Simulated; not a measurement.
# Sb (honeycomb bilayer): the gap up the ladder of methods

Wanted: a ladder of band gaps for Sb (honeycomb bilayer), cheapest first.

Calculated with an electronic-structure code; density functionals, hybrids and G0W0, plane waves, PAW.

## 1. Set-up

The cell holds 4 atoms: 4 Sb. Cell: a = 4.010 Å, b = 4.010 Å, c = 37.400 Å, α = 90.0°, β = 90.0°, γ = 120.0°. Regions: layer 1 (Sb-hc), 2 atoms (2 Sb); layer 2 (Sb-hc), 2 atoms (2 Sb). Vacuum lies along c.

The structure was relaxed with PBEsol-D3(BJ). At the settings of the band run the largest force is still 0.07 eV/Å. The runs that relaxed it are not among those shown. Spin-orbit coupling is left out unless a step names it. The Coulomb interaction is cut off across the vacuum.

## 2. PBEsol on the 6×6×1 mesh

Levels along a band path, at the cheap level, show where the edges lie and whether the meshes to come will hold them.

This step: DFT, PBEsol, plane waves, PAW; PAW set soft_1.

File input.yaml:

```yaml
crystal:
  lattice:
    - [4.0103421423, 0.0, 0.0]
    - [-2.0051710711, 3.4730581731, 0.0]
    - [0.0, 0.0, 37.4]
  atoms:
    - { symbol: Sb, position: [0.3333333333, 0.6666666667, 0.4487071665] }
    - { symbol: Sb, position: [0.6666666667, 0.3333333333, 0.4047697972] }
    - { symbol: Sb, position: [0.6666666667, 0.3333333333, 0.5952302028] }
    - { symbol: Sb, position: [0.3333333333, 0.6666666667, 0.5512928335] }
  periodic: [true, true, false]
kpoints:
  mp_grid: { grid: [6, 6, 1] }
  band_path:
    path:
      - [0, 0, 0]
      - [0.5, 0, 0]
      - [0.3333333333333, 0.3333333333333, 0]
      - [0, 0, 0]
    npoints: 10
hamiltonian:
  xc: pbesol
  pseudopotentials: { kind: paw, paw: { folder: soft_1 }, xc_functional: pbe }
scf:
  occupations: { method: fermi_dirac, width: 0.02 }
  n_extra_bands: 5
output:
  eigenvalues: true
  forces: true
  stress: true
  write_density: true
  write_potential: true
  elf: true
  volumetric_format: npy
```

Launch:

```
> dft run input.yaml --threads 4 --pin off --max-ram 17510MiB --backend cpu --events-out ev --progress --plain --runs-dir out
```

Numbers of over 12 decimals in the logs are rounded to 6 here.

The log of the run:

```text
scf.n_extra_bands = 5 over 30 filled bands (N_el = 60.0): the run solves 35 bands
Engine: dft, aarch64-unknown-linux-gnu
Pseudopotentials: kind: paw
Pseudopotential: Sb, paw, valence charge 15, recommended cutoff 420 eV (normal), soft_1/Sb.paw
Functional definition: PBEsol
  exchange = pbesol_x
  correlation = pbesol_c
Crystal: 4 atoms, lattice volume = 520.913 Å³
Basis set: ecut = 420 eV, 10229 PW (Γ), exchange–correlation on 54×54×500 points (8 copies of the dense FFT grid, shifted against one another)
Bands: 35, of which v1, the nominal top of the filled ones, is band 30 counted from 1 (29 counted from 0)
Symmetry: 12 space group operations
Space group: P-6m2 (ITA 187), of the structure as read, at distance tolerance 8.0e-5 Å
k-points: 7 of 36 (time reversal used)
Non-local potential: Sb, projectors of the file, l = 0: 2, l = 1: 2, l = 2: 2, l = 3: 1
PAW form: soft (Blöchl's): semilocal exchange-correlation on the pseudo side does not see the compensation charge
PAW frozen core: Sb, regenerated for the run's functional, and the local potential with it (the file was generated under x = pbe(κ = 0.804, μ = 0.219515), c = pbe(β = 0.066725))
PAW one-centre angular grid: Sb, 590 points (default); XC on 64 Gauss nodes
Initial density: superposition of atomic densities (neutral atoms: chi_scale 0, normalization atom)
Initial wavefunctions: pseudopotential atomic-orbital guess
Functional: x = pbesol(κ = 0.804, μ = 0.123457), c = pbesol(β = 0.046)
iter 1 solved again at ethr=8.55e-4 eV; its pass at ethr=3.10e-3 eV (dr2=5.13e-1 eV) is discarded
SCF iter   1: F=—  HF=-25631.977945 eV  |F-HF|=—  |Δ(HF+E_count)|=         —  Δρ=9.46e-3  dr2=5.16e-1  ethr=8.55e-4  ⟨swp⟩=1.9  Hψ=1868  notcnv=0
preconditioner: auto → Resta (q_TF=auto, 1.903 Å⁻¹)  ε∞=2.0  [insulator: Δε(μ)=0.852 eV  Ē_g=7.301 eV  σ=0.020 eV  W_gap=1.00  n_scr=64 (ndim 8)  ℏωp=7.3 eV  f_vac=0.693  D(μ)=0.00/eV (n_scr^D=0)  ε∞_Penn≈2.0  vacuum switching on, ρ_ref=3.9e-3 e/Å³]
SCF iter   2: F=—  HF=-25631.886128 eV  |F-HF|=—  |Δ(HF+E_count)|=   9.18e-2  Δρ=4.99e-3  dr2=1.34e-1  ethr=8.55e-4  ⟨swp⟩=2.9  Hψ=347  notcnv=0
SCF iter   3: F=—  HF=-25631.872183 eV  |F-HF|=—  |Δ(HF+E_count)|=   1.39e-2  Δρ=1.25e-3  dr2=8.90e-2  ethr=2.23e-4  ⟨swp⟩=4.4  Hψ=504  notcnv=0
SCF iter   4: F=—  HF=-25631.863260 eV  |F-HF|=—  |Δ(HF+E_count)|=   8.92e-3  Δρ=5.78e-4  dr2=3.67e-3  ethr=1.48e-4  ⟨swp⟩=3.4  Hψ=354  notcnv=0
SCF iter   5: F=—  HF=-25631.863354 eV  |F-HF|=—  |Δ(HF+E_count)|=   9.34e-5  Δρ=1.55e-4  dr2=1.25e-4  ethr=6.12e-6  ⟨swp⟩=2.7  Hψ=366  notcnv=0
SCF iter   6: F=—  HF=-25631.863485 eV  |F-HF|=—  |Δ(HF+E_count)|=   1.31e-4  Δρ=3.02e-5  dr2=1.17e-5  ethr=2.08e-7  ⟨swp⟩=3.1  Hψ=425  notcnv=0
SCF iter   7: F=—  HF=-25631.863469 eV  |F-HF|=—  |Δ(HF+E_count)|=   1.53e-5  Δρ=7.75e-6  dr2=4.82e-7  ethr=1.95e-8  ⟨swp⟩=3.0  Hψ=415  notcnv=0
SCF iter   8: F=-25631.863470 eV  HF=-25631.863470 eV  |F-HF|=1.19e-8  |Δ(HF+E_count)|=   1.12e-6  Δρ=9.13e-7  dr2=7.39e-9  ethr=1.67e-10  ⟨swp⟩=18.3  Hψ=2470  notcnv=0
SCF 1 converged in 8 iterations: F = -25631.863470 eV  dr2 = 7.39e-9
[...]
NSCF: frozen V_eff on 31 k-points
SCF converged after 8 iterations
Free energy (F): -25631.863470 eV
Harris-Foulkes:  -25631.863470 eV  (|F-HF|=1.19e-8)
Internal energy: -25631.863470 eV  (E = F + TS)
E sigma→0 (E₀):  -25631.863470 eV
Fermi energy:    -4.315382 eV
--- Per-component energies (eV) ---
  E_band       = -1518.215050
  E_kinetic    = 652.880173
  E_local      = -148149.536991  (includes V_loc(G=0)·N_el)
  E_nonlocal   = 1565.994818
  E_hartree    = 73101.842733
  E_xc         = -391.781526
  E_vxc        = -361.577906  (∫ρ·V_xc dr)
  E_paw        = -17871.073372  (= ΣΔE_a)
  E_vpaw       = -1429.666582  (= ΣTr[D̂ρ^β])
  E_aug_tail   = 0.000524  (compensation charges beyond the density's cutoff)
  E_ewald      = 65458.482750
  E_core_change = 1.327420  (= ΣΔE_core)
  E_smearing   = -0.000000  (= −TS)
  E_closure    = 0.000000  (closes the sum)
  Σ components = -25631.863470   (vs F -25631.863470, Δ=0.00e0)
--- Forces (eV/Å), atoms counted from 1 ---
  atom   1  Sb     0.00000000    -0.00000000    -0.06686307
  atom   2  Sb    -0.00000000     0.00000000    -0.07185609
  atom   3  Sb     0.00000000     0.00000000     0.07185609
  atom   4  Sb     0.00000000    -0.00000000     0.06686307
  max |Σ_I F_I| component: 9.25e-17 eV/Å
--- 2D stress c σ (N/m, compression-positive) ---
        1.242897      -0.000000       0.000000
        0.000000       1.242897       0.000000
        0.000000       0.000000       0.000000
  P = ½ c Tr σ = 1.2429 N/m
--- Band table (eV; the first three rows and the last of 7) ---
  k-point 0: bands = [... 26 lower, -4.7325, -4.7325, -4.6582, -4.6582, -3.0935, -2.6086, -1.9601, -1.9601, ... 1 higher]
  k-point 1: bands = [... 26 lower, -6.0811, -5.3448, -5.2711, -4.8381, -3.1264, -2.8016, -1.4910, -1.4347, ... 1 higher]
  k-point 2: bands = [... 26 lower, -6.1974, -6.1414, -6.0683, -5.3929, -3.9510, -3.2320, -2.0862, -1.3666, ... 1 higher]
  k-point 6: bands = [... 26 lower, -7.3253, -6.8899, -6.6992, -6.3364, -3.8609, -3.2821, -1.7860, -1.7309, ... 1 higher]
```

Elapsed: 7.5 s, on 4 threads of Arm Neoverse V2, shared host; peak memory 0.93 GiB.

In the SCF lines HF is the Harris–Foulkes energy and dr2 the Hartree energy of the density residual, in eV; the loop may stop once dr2 is under the threshold and the program's other checks hold. Hψ counts applications of the Hamiltonian.

Numbers from this step:

* filled bands: 30
* gap: 0.7071 eV
* valence top at: Γ
* conduction bottom at: k = (0.000, 0.333, 0.000)
* least direct gap: 1.236 eV
* cell height: 37.40 Å
* thickness between outer atoms: 7.123 Å
* ionisation potential (top face): 4.658 eV
* electron affinity (top face): 3.951 eV

The gap is indirect, with the least direct gap 0.53 eV higher.

## 3. PBEsol+SOC on the 6×6×1 mesh

The many-body steps leave out spin-orbit coupling, so its effect is taken from a two-component run, with twice the bands.

This step: DFT, PBEsol with spin-orbit coupling, plane waves, PAW; PAW set soft_1.

File input.yaml:

```yaml
crystal:
  lattice:
    - [4.0103421423, 0.0, 0.0]
    - [-2.0051710711, 3.4730581731, 0.0]
    - [0.0, 0.0, 37.4]
  atoms:
    - { symbol: Sb, position: [0.3333333333, 0.6666666667, 0.4487071665] }
    - { symbol: Sb, position: [0.6666666667, 0.3333333333, 0.4047697972] }
    - { symbol: Sb, position: [0.6666666667, 0.3333333333, 0.5952302028] }
    - { symbol: Sb, position: [0.3333333333, 0.6666666667, 0.5512928335] }
  periodic: [true, true, false]
kpoints:
  mp_grid: { grid: [6, 6, 1] }
  band_path:
    path:
      - [0.0, 0.0, 0.0]
      - [0.5, 0.0, 0.0]
      - [0.3333333333, 0.3333333333, 0.0]
      - [0.0, 0.3333333333, 0.0]
      - [0.25, 0.0, 0.0]
    npoints: 1
hamiltonian:
  xc: pbesol
  pseudopotentials: { kind: paw_fr, paw: { folder: soft_1 }, xc_functional: pbe }
scf:
  occupations: { method: fermi_dirac, width: 0.02 }
  n_extra_bands: 10
magnetization:
  noncollinear: true
  spin_orbit: true
output:
  eigenvalues: true
  forces: true
  stress: true
```

The log of the run:

```text
[...]
non-collinear run that drives no moment, with spin-orbit: no starting moment large enough to seed its density (crystal.atoms[].spin), no starting occupations that ask for one, no magnetisation constraint and no magnetic field, so the semilocal B_xc is pinned to zero
Crystal: 4 atoms, lattice volume = 520.913 Å³
Basis set: ecut = 420 eV, 10229 PW (Γ), exchange–correlation on 54×54×500 points (8 copies of the dense FFT grid, shifted against one another)
Bands: 70, of which v1, the nominal top of the filled ones, is band 60 counted from 1 (59 counted from 0)
Symmetry: 12 space group operations + 12 with time reversal
[...]
k-points: 7 of 36 (time reversal used)
Projection manifold: j_resolved (fully-relativistic pseudo-atomic orbitals)
[...]
atom   1  Sb     0.00000000    -0.00000000    -0.05515568
  atom   2  Sb    -0.00000000     0.00000000    -0.07948379
  atom   3  Sb    -0.00000000     0.00000000     0.07948379
  atom   4  Sb     0.00000000    -0.00000000     0.05515568
  max |Σ_I F_I| component: 2.78e-17 eV/Å
--- 2D stress c σ (N/m, compression-positive) ---
        1.303765       0.000000       0.000000
       -0.000000       1.303765       0.000000
        0.000000       0.000000       0.000000
  P = ½ c Tr σ = 1.3038 N/m
--- Band table (eV; the first three rows and the last of 7) ---
  k-point 0: bands = [... 56 lower, -4.4515, -4.4515, -4.3743, -4.3743, -3.1448, -3.1448, -2.7400, -2.7400, ... 6 higher]
  k-point 1: bands = [... 56 lower, -5.2259, -5.2259, -4.7559, -4.7559, -3.1543, -3.1543, -2.8341, -2.8341, ... 6 higher]
  k-point 2: bands = [... 56 lower, -5.9341, -5.9341, -5.3466, -5.3466, -3.9453, -3.9453, -3.2357, -3.2357, ... 6 higher]
  k-point 6: bands = [... 56 lower, -6.7966, -6.6181, -6.4462, -6.2433, -3.8706, -3.8432, -3.2955, -3.2769, ... 6 higher]
  ° read free of the cell's end (the report's vacuum.weakly_bound_levels)
[key lines of the parts left out:]
SCF converged after 8 iterations
Magnetization: |M| = 0.0000 μB,  M = (+0.0000, +0.0000, +0.0000) μB
Free energy (F): -25641.287631 eV
Fermi energy:    -4.177557 eV
```

Elapsed: 27 s, on 4 threads; peak memory 2.5 GiB; 1.8 min of CPU time.

This step gave:

```
gap                             : 0.4289 eV
valence top at                  : Γ
conduction bottom at            : k = (0.000, 0.333, 0.000)
least direct gap                : 1.190 eV
cell height                     : 37.40 Å
thickness between outer atoms   : 7.123 Å
ionisation potential (top face) : 4.374 eV
electron affinity (top face)    : 3.945 eV
```

The gap stands −0.28 eV against PBEsol.

## 4. HSE06 on the 3×3×1 mesh

HSE06 mixes in a quarter of exact exchange at short range. Exchange couples all pairs of k points, which makes a full band path dear, so levels are read on the mesh and at chosen points.

This step: DFT, HSE06, plane waves, PAW; PAW set soft_1.

Edit input.yaml of step 3 so:

```diff
@@ -12,3 +12,3 @@
 kpoints:
-  mp_grid: { grid: [6, 6, 1] }
+  mp_grid: { grid: [3, 3, 1] }
   band_path:
@@ -22,13 +22,8 @@
 hamiltonian:
-  xc: pbesol
-  pseudopotentials: { kind: paw_fr, paw: { folder: soft_1 }, xc_functional: pbe }
+  xc: hse06
+  pseudopotentials: { kind: paw, paw: { folder: soft_1 } }
 scf:
-  occupations: { method: fermi_dirac, width: 0.02 }
-  n_extra_bands: 10
-magnetization:
-  noncollinear: true
-  spin_orbit: true
+  occupations: { method: fixed }
+  n_extra_bands: 5
 output:
   eigenvalues: true
-  forces: true
-  stress: true
```

The log of the run:

```text
[...]
davidson cushion auto → on  (no smearing: the cushion is to keep the highest requested band from converging to the state above it; pin scf.eigensolver.cushion to override)
Crystal: 4 atoms, lattice volume = 520.913 Å³
Basis set: ecut = 420 eV, 10229 PW (Γ)
Bands: 35, of which v1, the nominal top of the filled ones, is band 30 counted from 1 (29 counted from 0)
[... 1 set-up line as in the run before ...]
[...]
k-points: 3 of 9 (time reversal used)
[...]
Internal energy: -25954.057649 eV  (E = F + TS)
E sigma→0 (E₀):  -25954.057649 eV
Fermi energy:    -4.858664 eV
[...]
--- Band table (eV) ---
  k-point 0: bands = [... 26 lower, -4.9375, -4.9375, -4.8587, -4.8587, -2.4666, -1.9670, -1.4787, -1.4787, ... 1 higher]
  k-point 1: bands = [... 26 lower, -6.4684, -6.4607, -6.3830, -5.5414, -3.5473, -2.7994, -1.5724, -0.8461, ... 1 higher]
  k-point 2: bands = [... 26 lower, -7.7339, -7.2272, -7.0385, -6.5920, -3.4908, -2.8734, -1.2933, -1.2113, ... 1 higher]
  the weakly bound empty levels are not read free of the cell's end (exact_exchange)
[key lines of the parts left out:]
Free energy (F): -25954.057649 eV
```

Elapsed: 61 s, on 4 threads; peak memory 5 GiB.

This step gave:

```
gap                             : 1.311 eV
valence top at                  : Γ
conduction bottom at            : k = (0.000, 0.333, 0.000)
least direct gap                : 1.790 eV
ionisation potential (top face) : 4.859 eV
electron affinity (top face)    : 3.547 eV
```

The gap stands +0.60 eV against PBEsol.

## 5. G0W0@PBEsol, 6×6×1 mesh, 768 empty bands, screening to 75 eV, PAW set soft_1 files

G0W0 replaces the xc potential by the self-energy, built once from these orbitals. Only a window of levels is corrected, while the sums run over the empty bands that the input names. This step takes PAW set soft_1 files.

This step: G0W0 on PBEsol, plane waves, PAW; PAW set soft_1.

File input.yaml:

```yaml
crystal:
  lattice:
    - [4.0103421423, 0.0, 0.0]
    - [-2.0051710711, 3.4730581731, 0.0]
    - [0.0, 0.0, 37.4]
  atoms:
    - { symbol: Sb, position: [0.3333333333, 0.6666666667, 0.4487071665] }
    - { symbol: Sb, position: [0.6666666667, 0.3333333333, 0.4047697972] }
    - { symbol: Sb, position: [0.6666666667, 0.3333333333, 0.5952302028] }
    - { symbol: Sb, position: [0.3333333333, 0.6666666667, 0.5512928335] }
  periodic: [true, true, false]
kpoints:
  mp_grid: { grid: [6, 6, 1] }
hamiltonian:
  xc: pbesol
  pseudopotentials: { kind: paw, paw: { folder: soft_1 }, xc_functional: pbe }
scf:
  occupations: { method: fixed }
  convergence: { dr2_threshold: 1.0e-10 }
gw:
  n_empty_bands: 768
  ecut_chi: 75.0
  qp_bands: [v2, c2]
  qp_kpoints: band_edges
  screening: { model: contour_deformation }
```

The log of the run:

```text
[...]
Crystal: 4 atoms, lattice volume = 520.913 Å³
Basis set: ecut = 420 eV, 10229 PW (Γ)
Bands: 36, of which v1, the nominal top of the filled ones, is band 30 counted from 1 (29 counted from 0)
[... 1 set-up line as in the run before ...]
[...]
k-points: 7 of 36 (time reversal used)
[...]
1    32     -2.8015    -8.5373    -3.4418   -12.3479  0.7304    -2.4277    -2.4328  root
[...]
6    29     -6.6991   -14.4415     1.5382   -12.4992  0.6884    -7.1107    -7.1031  root
     6    30     -6.3364   -14.4058     1.1920   -12.8470  0.7078    -6.7076    -6.7032  root
     6    31     -3.8608    -6.8158    -3.0278   -10.0578  0.7397    -3.6454    -3.6466  root
     6    32     -3.2821    -7.2479    -3.2336   -10.7493  0.7285    -3.0122    -3.0143  root
[key lines of the parts left out:]
SCF converged after 11 iterations
Free energy (F): -25631.863450 eV
Fermi energy:    -4.658082 eV
```

The job ended after 18 min (4 threads; peak memory 11 GiB).

This step gave:

```
bands summed                                 : 798
plane waves in the screening matrix          : 755
G0W0 gap on the mesh                         : 1.248 eV
k of the valence top                         : 0, 0, 0
k of the conduction bottom                   : 0, 0.3333, 0
starting gap on the mesh                     : 0.7072 eV
least direct G0W0 gap on the computed points : 2.022 eV
```

The gap on the mesh goes from 0.71 eV to 1.25 eV, a correction of +0.54 eV. Between the two edge states, bare exchange in place of the xc potential would open the gap by 4.04 eV, and correlation takes back 3.50 eV.

## 6. All levels together

Times are wall times on 4 threads of Arm Neoverse V2, shared host, good to a factor of about two. G0W0 rows are gaps on the mesh, lowered by the amount that the mesh misses the start's edges, a rough step that assumes the same correction there, and left as they are where G0W0 moved an edge. Each GW time includes its own self-consistent start, and the row with a band path holds that path's cost.

```
      level   mesh  empty bands, cutoff  gap (eV)  least direct gap (eV)    time
     PBEsol  6×6×1                    -      0.71                   1.24   7.5 s
 PBEsol+SOC  6×6×1                    -      0.43                   1.19    27 s
      HSE06  3×3×1                    -      1.31                   1.79    61 s
G0W0@PBEsol  6×6×1           768, 75 eV      1.25                      -  18 min
```

## 7. Summary of results

```
PBEsol           : 0.71 eV
PBEsol+SOC       : 0.43 eV
HSE06            : 1.31 eV
G0W0@PBEsol      : 1.25 eV (798 bands)
how G0W0 is read : gap on the mesh, lowered by the amount that the mesh misses the start's edges, a rough step that assumes the same correction there
known limits     : not at the basis limit; coarse mesh for a sheet; no spin-orbit coupling
```

What this shows: The lowest rung within 0.25 eV of G0W0@PBEsol is HSE06 (1.31 eV). Of the functionals, HSE06 lies nearest G0W0@PBEsol (+0.06 eV), at 0.058 times its time. Spin-orbit coupling changes the PBEsol gap by −0.28 eV; only rows marked SOC hold it. Bands and cutoff are finite, so the gap is not at the basis limit. The miss can reach some tenths of an eV and take either sign; the mesh is an error of its own. The mesh in the plane is coarse for a sheet; gap and any exciton binding can still move on denser ones.

[Paths, hosts, dates, memory and timing lines, banners, echoed tables and standing remarks are left out of the program output.]

[Logs are printed without paths, hosts, clocks, repeated set-up lines and the standing remarks that a program may print on its own settings, such as how far it seeks lower states.]

[Runs of the session that timed out or met a known fault of the program may be left out.]

[Cells called generated may have been cut or substituted from an entry of the Crystallography Open Database or the Materials Project.]

[Hosts, paths, dates, database ids (printed as entryN), source tags and the programs' standing remarks are cut or masked in the printed files.]
